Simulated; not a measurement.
# What Ba2Sn (model cell, started as cuprite) distorts into, part 2 of 2

Wanted: the energy along a soft mode of Ba2Sn (model cell, started as cuprite) and the structure at the end.

DFT PBEsol, scalar-relativistic, plane waves, PAW.

So far. Step 4 (The mode frozen in, largest atomic shift 0.6 Å): The run ends at a pressure of -1.31 GPa, with forces up to 0.64 eV/Å. Step 5 (Energy along the mode, all amplitudes (two of the runs …): The lowest of the steps tried is the last one, at 0.6 Å, 119 meV/atom below the parent; the bottom of the well need not coincide with a step.

The structure was built from a prototype and need not be the compound's stable phase.

## 6. Relaxation from the frozen mode

Starting from the lowest point found, all atoms and the cell are let go, so that strain and other modes of the same symmetry can join in.

input.yaml reads:

```yaml
crystal:
  lattice:
    - [7.4793971907, 0.0, 0.0]
    - [0.0, 7.4793971907, 0.0]
    - [0.0, 0.0, 7.4793971907]
  atoms:
    - { symbol: Sn, position: [0.05479178, 0.0, 0.05479178] }
    - { symbol: Sn, position: [0.55479178, 0.5, 0.55479178] }
    - { symbol: Ba, position: [0.2593605401, 0.3160849068, 0.2593605401] }
    - { symbol: Ba, position: [0.6932756333, 0.75, 0.1932756333] }
    - { symbol: Ba, position: [0.7593605401, 0.1839150932, 0.7593605401] }
    - { symbol: Ba, position: [0.1932756333, 0.75, 0.6932756333] }
kpoints:
  mp_grid: { grid: [4, 4, 4] }
hamiltonian:
  xc: pbesol
scf:
  occupations: { method: methfessel_paxton, width: 0.15 }
output:
  forces: true
  stress: true
  eigenvalues: true
relax:
  adjacent_minimum: "off"
  f_tol: 0.002
  max_steps: 120
  cell: { stress_tol: 0.03 }
```

On the command line:

```console
dft run input.yaml --threads 8 --pin off --max-ram 14336MiB --backend cpu --events-out ev --progress --plain --runs-dir out
```

Numbers of over 12 decimals in the logs are rounded to 6 here.

The program printed:

```text
[...]
Crystal: 6 atoms, lattice volume = 418.408 Å³
Basis set: ecut = 420 eV, 8217 PW (Γ), exchange–correlation on 100×100×100 points (8 copies of the dense FFT grid, shifted against one another)
Bands: 41, of which v1, the nominal top of the filled ones, is band 34 counted from 1 (33 counted from 0)
Symmetry: 4 space group operations
[...]
k-points: 21 of 64 (time reversal used)
[...]
SCF iter   1: F=—  HF=-35349.940819 eV  |F-HF|=—  |Δ(HF+E_count)|=         —  Δρ=2.05e-3  dr2=4.45e-2  ethr=1.77e-3  ⟨swp⟩=10.4  Hψ=4352  notcnv=0
[...]
SCF iter   7: F=-35349.933511 eV  HF=-35349.933511 eV  |F-HF|=4.37e-8  |Δ(HF+E_count)|=   8.09e-7  S|Δr|=    0.00e0  Δρ=3.20e-6  dr2=9.61e-8  ethr=1.47e-10  ⟨swp⟩=11.1  Hψ=5262  notcnv=0
SCF 1 converged in 7 iterations: F = -35349.933511 eV  dr2 = 9.61e-8
[...]
relax step   1: F+E_penalty+E_count = -35349.93351080 eV  Δ(F+E_penalty+E_count) = +0.000e0 eV  max|allowed force component| = 6.414e-1 eV/Å  Δτ_max = 0.0000 Å  P = -1.309 GPa  Ω = 418.408 Å³  (7 SCF iters, dr2 threshold 1.00e-7 eV, accepted)
Crystal: 6 atoms, lattice volume = 381.871 Å³
Basis set: ecut = 420 eV, 7409 PW (Γ), exchange–correlation on 100×100×100 points (8 copies of the dense FFT grid, shifted against one another)
[...]
iter 1 solved again at ethr=7.50e-4 eV; its pass at ethr=3.10e-3 eV (dr2=5.10e-1 eV) is discarded
[...]
SCF iter   8: F=-35350.643066 eV  HF=-35350.643066 eV  |F-HF|=1.79e-8  |Δ(HF+E_count)|=   5.14e-7  S|Δr|=    0.00e0  Δρ=7.12e-6  dr2=3.69e-7  ethr=8.82e-10  ⟨swp⟩=8.8  Hψ=6005  notcnv=0
SCF 2 converged in 8 iterations: F = -35350.643066 eV  dr2 = 3.69e-7
[...]
relax step   2: F+E_penalty+E_count = -35350.64306605 eV  Δ(F+E_penalty+E_count) = -7.096e-1 eV  max|allowed force component| = 4.864e-1 eV/Å  Δτ_max = 0.1949 Å  P = -1.258 GPa  Ω = 381.871 Å³  energy of the carried Pulay correction = +7.141e-4 eV  (8 SCF iters, dr2 threshold 6.00e-7 eV, accepted)
Crystal: 6 atoms, lattice volume = 357.721 Å³
Basis set: ecut = 420 eV, 6993 PW (Γ), exchange–correlation on 100×100×100 points (8 copies of the dense FFT grid, shifted against one another)
[...]
SCF iter   8: F=-35351.227742 eV  HF=-35351.227742 eV  |F-HF|=1.56e-8  |Δ(HF+E_count)|=   1.51e-7  S|Δr|=    0.00e0  Δρ=2.45e-6  dr2=4.69e-8  ethr=8.82e-10  ⟨swp⟩=9.7  Hψ=5236  notcnv=0
SCF 3 converged in 8 iterations: F = -35351.227742 eV  dr2 = 4.69e-8
relax step   3: F+E_penalty+E_count = -35351.22774177 eV  Δ(F+E_penalty+E_count) = -5.847e-1 eV  max|allowed force component| = 4.030e-1 eV/Å  Δτ_max = 0.1931 Å  P = -1.307 GPa  Ω = 357.721 Å³  energy of the carried Pulay correction = +1.223e-3 eV  (8 SCF iters, dr2 threshold 6.00e-7 eV, accepted)
[... from here on, the SCF cycles and remarks between the steps are left out ...]
relax step   4: F+E_penalty+E_count = -35351.81335408 eV  Δ(F+E_penalty+E_count) = -5.856e-1 eV  max|allowed force component| = 4.218e-1 eV/Å  Δτ_max = 0.1935 Å  P = -1.290 GPa  Ω = 334.594 Å³  energy of the carried Pulay correction = +1.741e-3 eV  (7 SCF iters, dr2 threshold 6.00e-7 eV, accepted)
relax step   5: F+E_penalty+E_count = -35352.28219989 eV  Δ(F+E_penalty+E_count) = -4.688e-1 eV  max|allowed force component| = 2.451e-1 eV/Å  Δτ_max = 0.1936 Å  P = -0.986 GPa  Ω = 313.378 Å³  energy of the carried Pulay correction = +2.246e-3 eV  (7 SCF iters, dr2 threshold 6.00e-7 eV, accepted)
relax step   6: F+E_penalty+E_count = -35352.51546565 eV  Δ(F+E_penalty+E_count) = -2.333e-1 eV  max|allowed force component| = 4.923e-1 eV/Å  Δτ_max = 0.1950 Å  P = +0.156 GPa  Ω = 288.679 Å³  energy of the carried Pulay correction = +2.871e-3 eV  (7 SCF iters, dr2 threshold 6.00e-7 eV, accepted)
relax step   7: F+E_penalty+E_count = -35352.72105300 eV  Δ(F+E_penalty+E_count) = -2.056e-1 eV  max|allowed force component| = 3.571e-1 eV/Å  Δτ_max = 0.2000 Å  P = -0.067 GPa  Ω = 286.590 Å³  energy of the carried Pulay correction = +2.926e-3 eV  (7 SCF iters, dr2 threshold 6.00e-7 eV, accepted)
relax step   8: F+E_penalty+E_count = -35352.90495314 eV  Δ(F+E_penalty+E_count) = -1.839e-1 eV  max|allowed force component| = 5.988e-2 eV/Å  Δτ_max = 0.1977 Å  P = -0.264 GPa  Ω = 280.965 Å³  energy of the carried Pulay correction = +3.076e-3 eV  (7 SCF iters, dr2 threshold 6.00e-7 eV, accepted)
relax step   9: F+E_penalty+E_count = -35353.16518029 eV  Δ(F+E_penalty+E_count) = -2.602e-1 eV  max|allowed force component| = 1.900e-1 eV/Å  Δτ_max = 0.1399 Å  P = +0.217 GPa  Ω = 267.731 Å³  energy of the carried Pulay correction = +3.437e-3 eV  (7 SCF iters, dr2 threshold 6.00e-7 eV, accepted)
relax step  10: F+E_penalty+E_count = -35353.34949658 eV  Δ(F+E_penalty+E_count) = -1.843e-1 eV  max|allowed force component| = 1.749e-1 eV/Å  Δτ_max = 0.1617 Å  P = +0.163 GPa  Ω = 256.110 Å³  energy of the carried Pulay correction = +3.765e-3 eV  (9 SCF iters, dr2 threshold 6.00e-7 eV, accepted)
relax step  11: F+E_penalty+E_count = -35353.42685208 eV  Δ(F+E_penalty+E_count) = -7.736e-2 eV  max|allowed force component| = 4.850e-2 eV/Å  Δτ_max = 0.0896 Å  P = +0.408 GPa  Ω = 249.098 Å³  energy of the carried Pulay correction = +3.969e-3 eV  (7 SCF iters, dr2 threshold 6.00e-7 eV, accepted)
relax step  12: F+E_penalty+E_count = -35353.43809239 eV  Δ(F+E_penalty+E_count) = -1.124e-2 eV  max|allowed force component| = 1.115e-2 eV/Å  Δτ_max = 0.0605 Å  P = +0.030 GPa  Ω = 252.916 Å³  energy of the carried Pulay correction = +3.858e-3 eV  (7 SCF iters, dr2 threshold 6.00e-7 eV, accepted)
relax step  13: F+E_penalty+E_count = -35353.43420541 eV  Δ(F+E_penalty+E_count) = +3.887e-3 eV  max|allowed force component| = 1.295e-1 eV/Å  Δτ_max = 0.0364 Å  P = -0.063 GPa  Ω = 253.323 Å³  energy of the carried Pulay correction = +3.846e-3 eV  (8 SCF iters, dr2 threshold 1.59e-8 eV, rejected (line search))
relax step  14: F+E_penalty+E_count = -35353.43837598 eV  Δ(F+E_penalty+E_count) = -2.836e-4 eV  max|allowed force component| = 1.290e-3 eV/Å  Δτ_max = 0.0130 Å  P = +0.001 GPa  Ω = 253.229 Å³  energy of the carried Pulay correction = +3.849e-3 eV  (10 SCF iters, accepted)
relax step  15: F+E_penalty+E_count = -35353.43838607 eV  Δ(F+E_penalty+E_count) = -1.010e-5 eV  max|allowed force component| = 4.006e-4 eV/Å  Δτ_max = 0.0037 Å  P = -0.001 GPa  Ω = 253.203 Å³  energy of the carried Pulay correction = +3.849e-3 eV  (8 SCF iters, accepted)
relax step  16: F+E_penalty+E_count = -35353.44524774 eV  Δ(F+E_penalty+E_count) = -6.862e-3 eV  max|allowed force component| = 6.680e-4 eV/Å  Δτ_max = 0.0000 Å  P = +0.050 GPa  Ω = 253.203 Å³  stress off target by 1.55e-1 GPa  SCF on the basis re-selected at this cell (its energy is not comparable with the rows above)  (7 SCF iters)
relax step  17: F+E_penalty+E_count = -35353.44576871 eV  Δ(F+E_penalty+E_count) = -5.210e-4 eV  max|allowed force component| = 6.131e-3 eV/Å  Δτ_max = 0.0036 Å  P = -0.010 GPa  Ω = 253.415 Å³  energy of the carried Pulay correction = -8.212e-6 eV  (5 SCF iters, dr2 threshold 5.97e-8 eV, accepted)
relax step  18: F+E_penalty+E_count = -35353.44578591 eV  Δ(F+E_penalty+E_count) = -1.720e-5 eV  max|allowed force component| = 3.180e-4 eV/Å  Δτ_max = 0.0013 Å  P = -0.000 GPa  Ω = 253.364 Å³  energy of the carried Pulay correction = -6.540e-6 eV  (6 SCF iters, dr2 threshold 2.35e-9 eV, accepted)
[...]
SCF iter   1: F=—  HF=-35353.445798 eV  |F-HF|=—  |Δ(HF+E_count)|=         —  Δρ=3.01e-6  dr2=1.35e-8  ethr=1.08e-6  ⟨swp⟩=3.2  Hψ=6720  notcnv=0
eigensolver tolerance schedule: the retry pair's looser diagonalisation over-reported the residual by 54238.65 of it (diagonalisation noise at an unbounded share of the residual, at the tolerance the schedule requests for it); recorded, not acted on — ethr = c·dr2/N_el stays at c = 1.0e-1
[...]
SCF iter   2: F=—  HF=-35353.445795 eV  |F-HF|=—  |Δ(HF+E_count)|=   3.04e-6  S|Δr|=    0.00e0  Δρ=1.51e-6  dr2=3.64e-9  ethr=1.99e-11  ⟨swp⟩=4.1  Hψ=2486  notcnv=0
[...]
SCF iter   6: F=-35353.445795 eV  HF=-35353.445795 eV  |F-HF|=7.28e-12  |Δ(HF+E_count)|=  7.28e-12  S|Δr|=    0.00e0  Δρ=3.30e-8  dr2=3.88e-12  ethr=1.00e-12  ⟨swp⟩=6.0  Hψ=3928  notcnv=0
SCF 19 converged in 6 iterations: F = -35353.445795 eV  dr2 = 3.88e-12
relax step  19: F+E_penalty+E_count = -35353.44579465 eV  Δ(F+E_penalty+E_count) = -8.741e-6 eV  max|allowed force component| = 3.159e-4 eV/Å  Δτ_max = 0.0000 Å  P = -0.000 GPa  Ω = 253.364 Å³  stress off target by 1.18e-3 GPa  SCF on the basis re-selected at this cell (its energy is not comparable with the rows above)  (6 SCF iters)
[...]
SCF converged after 6 iterations
[...]
Free energy (F): -35353.445795 eV
[...]
Internal energy: -35353.449164 eV  (E = F + TS)
E sigma→0 (E₀):  -35353.446637 eV
Entropy (-TS):   0.003370 eV (0.562 meV/atom)
Fermi energy:    8.122898 eV
[...]
--- Forces (eV/Å), atoms counted from 1 ---
  atom   1  Sn     0.00005904     0.00031587     0.00005904
  atom   2  Sn     0.00005904    -0.00031587     0.00005904
  atom   3  Ba     0.00000540     0.00001339     0.00000540
  atom   4  Ba    -0.00006447    -0.00000000    -0.00006447
  atom   5  Ba     0.00000540    -0.00001339     0.00000540
  atom   6  Ba    -0.00006447     0.00000000    -0.00006447
  max |Σ_I F_I| component: 4.06e-8 eV/Å
--- Stress (GPa, compression-positive) ---
        0.000476      -0.000000      -0.000020
       -0.000000      -0.001178      -0.000000
       -0.000020      -0.000000       0.000476
  P = ⅓ Tr σ = -0.0001 GPa (-0.001 kbar)
--- Band table (eV; the first three rows and the last of 21) ---
  k-point 0: bands = [... 30 lower, 7.0012, 7.0012, 8.0958, 8.2502, 8.2693, 8.3640, 8.3640, 8.4398, ... 3 higher]
  k-point 1: bands = [... 30 lower, 6.9276, 7.0142, 7.1266, 7.8849, 8.1160, 8.7572, 8.8727, 9.2051, ... 3 higher]
  k-point 2: bands = [... 30 lower, 7.2573, 7.2573, 7.3616, 7.3616, 8.4119, 8.4119, 9.1825, 9.1825, ... 3 higher]
  k-point 20: bands = [... 30 lower, 7.4560, 7.4560, 7.6055, 7.6055, 8.4455, 8.4455, 8.9988, 8.9989, ... 3 higher]
--- Relaxed structure (17 steps of the walk, 16 accepted, 2 SCFs on fresh bases) ---
  F+E_penalty+E_count = -35353.44579465 eV   max|allowed force component| = 3.159e-4 eV/Å   (the final SCF, on the basis selected at the relaxed cell)
  cell:  # Å, volume = 253.3641 Å³
    - [5.318516, 0.0, 3.6703768120835397e-6]
    - [0.0, 8.957031, 0.0]
    - [3.6703768120835397e-6, 0.0, 5.318516]
  atoms:
    - { symbol: Sn, position: [0.169140, 0.0030374, 0.169140] }
    - { symbol: Sn, position: [0.669140, 0.496963, 0.669140] }
    - { symbol: Ba, position: [0.169142, 0.382270, 0.169142] }
    - { symbol: Ba, position: [0.669146, 0.75, 0.169146] }
    - { symbol: Ba, position: [0.669142, 0.117730, 0.669142] }
    - { symbol: Ba, position: [0.169146, 0.75, 0.669146] }
```

Wall time 3.8 min (8 threads of Arm Neoverse N1, shared host); peak memory 1.2 GiB; 23 min of CPU time.

The steps of the relaxation:

```csv
step,energy less that of the first step (eV),largest force component (eV/Å),pressure (GPa),volume (Å³)
1,0.0000,0.6414,-1.31,418.41
2,-0.7096,0.4864,-1.26,381.87
3,-1.2942,0.4030,-1.31,357.72
4,-1.8798,0.4218,-1.29,334.59
5,-2.3487,0.2451,-0.99,313.38
6,-2.5820,0.4923,0.16,288.68
7,-2.7875,0.3571,-0.07,286.59
8,-2.9714,0.0599,-0.26,280.97
9,-3.2317,0.1900,0.22,267.73
10,-3.4160,0.1749,0.16,256.11
11,-3.4933,0.0485,0.41,249.10
12,-3.5046,0.0111,0.03,252.92
13,-3.5007,0.1295,-0.06,253.32
14,-3.5049,0.0013,0.00,253.23
15,-3.5049,0.0004,0.00,253.20
16*,-3.5117,0.0007,0.05,253.20
17,-3.5123,0.0061,-0.01,253.42
18,-3.5123,0.0003,0.00,253.36
19*,-3.5123,0.0003,0.00,253.36
```

Relaxation steps marked * repeat the geometry before them on a plane-wave basis chosen anew for their cell, so energy and pressure can jump there. Relaxation step 13 was tried and not accepted.

Forces are held to the 4 operations that the run works with; a distortion that breaks them can't arise in this run.

```csv
cell as run,before,after,change
a (Å),7.479,5.319,-28.9 %
b (Å),7.479,8.957,+19.8 %
c (Å),7.479,5.319,-28.9 %
volume (Å³/atom),69.73,42.23,-39.4 %
```

The atoms that moved most (Å, as changes of fractional coordinates times the final cell):

```csv
atom,dx,dy,dz,length
Ba5,-0.480,-0.593,-0.480,0.901
Ba3,-0.480,0.593,-0.480,0.901
Sn1,0.608,0.027,0.608,0.861
Sn2,0.608,-0.027,0.608,0.861
Ba6,-0.128,0.000,-0.128,0.181
Ba4,-0.128,0.000,-0.128,0.181
```

Numbers from this step:

```yaml
pressure: -7.57e-5 GPa
volume_per_atom: 42.23 Å³
```

The distorted start has space group Aem2; the relaxation ends in P4/nmm.

## 7. Modes of the new phase

A relaxed structure may still be a saddle point, so its zone-centre modes are computed. No field response is asked, since the mesh shows no gap.

input.yaml reads:

```yaml
crystal:
  lattice:
    - [5.3185163762, 0.0, 3.6704e-06]
    - [0.0, 8.9570310242, 0.0]
    - [3.6704e-06, 0.0, 5.3185163762]
  atoms:
    - { symbol: Sn, position: [0.1691400296, 0.0030374031, 0.1691400296] }
    - { symbol: Sn, position: [0.6691400296, 0.4969625969, 0.6691400296] }
    - { symbol: Ba, position: [0.1691420996, 0.3822695584, 0.1691420996] }
    - { symbol: Ba, position: [0.6691458242, 0.75, 0.1691458242] }
    - { symbol: Ba, position: [0.6691420996, 0.1177304416, 0.6691420996] }
    - { symbol: Ba, position: [0.1691458242, 0.75, 0.6691458242] }
kpoints:
  mp_grid: { grid: [4, 4, 4] }
hamiltonian:
  xc: pbesol
scf:
  occupations: { method: methfessel_paxton, width: 0.15 }
output:
  eigenvalues: true
phonons:
  method: dfpt
```

The program printed:

```text
Warning: the atoms were moved onto the symmetric positions of the space group found under crystal.symmetry.tolerance 1.0e-5 (fractional; no operation is sought that the atoms, as they stand in a round, miss by more than twice it, and no atom is moved by as much as it), and the run uses the moved positions. Before a round's move an operation carried an atom to 4.77e-5 Å from where it should land, the largest such dist [...]
Warning: crystal.symmetry: narrowed to the stabiliser of the run's FFT grids — unitary ops 16 → 4. A phonons.method: dfpt run fills in the rows of the dynamical matrix that it does not solve by its symmetry operations, which is exact only for operations that map its FFT grids onto themselves: filled in by any other, the frequencies could depend on the order in which like atoms are typed, or, by more than the grids' own error, on where the crystal sits among the grids' points. Excluded: 12 operations. The run can therefore solve more perturbations, solve them on more k-points, or both, and cost more. [rest of the remark cut]
[...]
Crystal: 6 atoms, lattice volume = 253.364 Å³
Basis set: ecut = 420 eV, 4941 PW (Γ), exchange–correlation on 72×120×72 points (8 copies of the dense FFT grid, shifted against one another)
Bands: 41, of which v1, the nominal top of the filled ones, is band 34 counted from 1 (33 counted from 0)
Symmetry: 16 space group operations
k-points: 36 of 64 (irreducible under 1 space group operation, time reversal used)
[...]
SCF iter   1: F=—  HF=-35353.449884 eV  |F-HF|=—  |Δ(HF+E_count)|=         —  Δρ=2.23e-3  dr2=1.84e-2  ethr=1.77e-3  ⟨swp⟩=10.2  Hψ=7793  notcnv=0
[...]
SCF iter  11: F=-35353.445795 eV  HF=-35353.445795 eV  |F-HF|=7.28e-12  |Δ(HF+E_count)|=  2.18e-11  S|Δr|=    0.00e0  Δρ=3.06e-8  dr2=2.91e-12  ethr=1.00e-12  ⟨swp⟩=8.9  Hψ=8397  notcnv=0
SCF 1 converged in 11 iterations: F = -35353.445795 eV  dr2 = 2.91e-12
[...]
SCF converged after 11 iterations
[...]
Free energy (F): -35353.445795 eV
[...]
Internal energy: -35353.449164 eV  (E = F + TS)
E sigma→0 (E₀):  -35353.446637 eV
Entropy (-TS):   0.003370 eV (0.562 meV/atom)
Fermi energy:    8.122897 eV
[...]
--- Band table (eV; the first three rows and the last of 36) ---
  k-point 0: bands = [... 30 lower, 7.0012, 7.0012, 8.0958, 8.2502, 8.2693, 8.3640, 8.3640, 8.4398, ... 3 higher]
  k-point 1: bands = [... 30 lower, 6.9276, 7.0142, 7.1266, 7.8849, 8.1160, 8.7572, 8.8727, 9.2051, ... 3 higher]
  k-point 2: bands = [... 30 lower, 7.2573, 7.2573, 7.3616, 7.3616, 8.4119, 8.4119, 9.1825, 9.1825, ... 3 higher]
  k-point 35: bands = [... 30 lower, 7.4560, 7.4560, 7.6055, 7.6055, 8.4455, 8.4455, 8.9989, 8.9989, ... 3 higher]
[...]
ASR residual: 6.312e-5 → 0.000e0 eV/Å²; symmetrization residual: 3.794e-5 eV/Å²
  The last average, over the group as it would stand without the narrowing to the FFT grids, took up to 6.910e-6 eV/Å² of the zone centre's force constants
  ASR residual per site (eV/Å²): 2.25e-5 2.25e-5 6.31e-5 3.16e-5 6.31e-5 3.16e-5
[...]
non-analytic LO–TO correction: not included (Born effective charges unavailable; polar crystals: no LO–TO splitting at Γ)
```

Wall time 2.6 min (8 threads); peak memory 2 GiB; 10 min of CPU time.

This step gave:

```yaml
sum_rule_residual_before_enforcement: 6.31e-5 eV/Å²
point_group: 4/mmm
highest_optical_mode_at_the_zone_centre_no_lo_to_term: 113.2 cm⁻¹
lowest_optical_zone_centre_mode: 37.81 cm⁻¹
```

Patterns of degenerate modes are one choice out of their space. The modes at Γ (shares of kinetic energy by element, %):

```csv
mode,frequency (cm⁻¹),symmetry,Sn %,Ba %
1,0.0,acoustic,30,70
2,0.0,acoustic,30,70
3,0.0,acoustic,30,70
4,37.8,Eu,19,81
5,37.8,Eu,19,81
6,40.7,Eg,61,39
7,40.7,Eg,61,39
8,51.7,B1g,0,100
9,54.2,Eg,7,93
10,54.2,Eg,7,93
11,76.4,A1g,15,85
12,92.1,Eu,51,49
13,92.1,Eu,51,49
14,95.1,A2u,0,100
15,100.2,Eg,33,67
16,100.2,Eg,33,67
17,110.1,A2u,70,30
18,113.2,A1g,85,15
```

Displacements in mode 4 (37.8 cm⁻¹), the largest set to 1:
```
Sn1  0.03  0.00 -0.58
Sn2  0.03  0.00 -0.58
Ba3 -0.04  0.00  1.00
Ba4  0.02  0.00 -0.50
Ba5 -0.04  0.00  1.00
Ba6  0.02  0.00 -0.50
```

Displacements in mode 18 (113.2 cm⁻¹), the largest set to 1:
```
Sn1  0.00 -1.00  0.00
Sn2  0.00  1.00  0.00
Ba3  0.00  0.40  0.00
Ba4  0.00  0.00  0.00
Ba5  0.00 -0.40  0.00
Ba6  0.00  0.00  0.00
```

Before it was imposed, the acoustic sum rule was missed by 6.3e-5 eV/Å². Small misses are needed for a sound result but don't prove that mesh and cutoff are converged. The lowest optical mode is real, 37.8 cm⁻¹.

## 8. The phases reached

The phases reached along the modes that were followed are set side by side.

Energies are those of the first relaxation, on the mesh of the frozen mode; space group, volume and gap are those of the last relaxation. Phases, by row:

```csv
mode frozen in,space group,energy from parent (meV/atom),volume (Å³/atom),gap on mesh (eV),lowest zone-centre optical mode (cm⁻¹),largest shift (Å)
parent,Pn-3m,0,69.73,0,–,–
"q = (0, 0, 0), 57i cm⁻¹",P4_2/mnm,-518.5,54.88,0.103,-19.7,0.958
"q = (0, 0, 0), 57i cm⁻¹",R3m,-446.7,46.07,0,-26.8,1.872
"q = (0, 0, 0), 57i cm⁻¹",P4/nmm,-704.2,42.23,0,37.8,1.34
```

## 9. Outcome

```
unstable mode of the parent                                                      : q = (0, 0, 0), 57i cm⁻¹
depth at the lowest point sampled                                                : 119 meV/atom
largest atomic shift at that point                                               : 0.6 Å
space group reached (within 0.01 Å)                                              : P4/nmm
energy gained over the parent (first relaxation, on the mesh of the frozen mode) : 704 meV/atom
volume per atom, phase reached                                                   : 42.2 Å³
lowest optical zone-centre mode, phase reached                                   : 37.8 cm⁻¹
highest optical mode at the zone centre (no LO-TO term), phase reached           : 113 cm⁻¹
```

In words: Along this mode the structure falls into P4/nmm, 704 meV/atom below the parent. At the parent's cell the well is 119.2 meV/atom deep on the steps tried, with its lowest point at a shift of 0.6 Å. That is the last step tried, so the steps alone don't bracket the bottom of the well. Relaxing atoms and cell changes the gain by +584.95 meV/atom against the lowest step (energies at zero smearing). Most of the total comes from this relaxation. The new phase has no imaginary mode at the zone centre of its cell; other wavevectors were not checked. Of the 3 patterns followed to their end from this parent, this one reaches the lowest energy. Each path keeps the symmetry of its pattern, so a lower phase may lie along a pattern not tried. The q mesh is too sparse to interpolate, so only the solved wavevectors are given. With no gap, or one that is small against the smearing, the frequencies hang on the k mesh and the smearing, most of all near Kohn anomalies. The volume moved by more than a tenth on the k mesh of the start, so the energy gain is rough. Spin-orbit coupling is left out, which can matter for the heavy elements here. The starting cell was built on a prototype and not taken from a measurement, so the phase need not exist.

[Logs are printed without paths, hosts, clocks, repeated set-up lines and the standing remarks that a program may print on its own settings, such as how far it seeks lower states.]

[Hosts, paths, dates, database ids (printed as entryN), source tags and the programs' standing remarks are cut or masked in the printed files.]
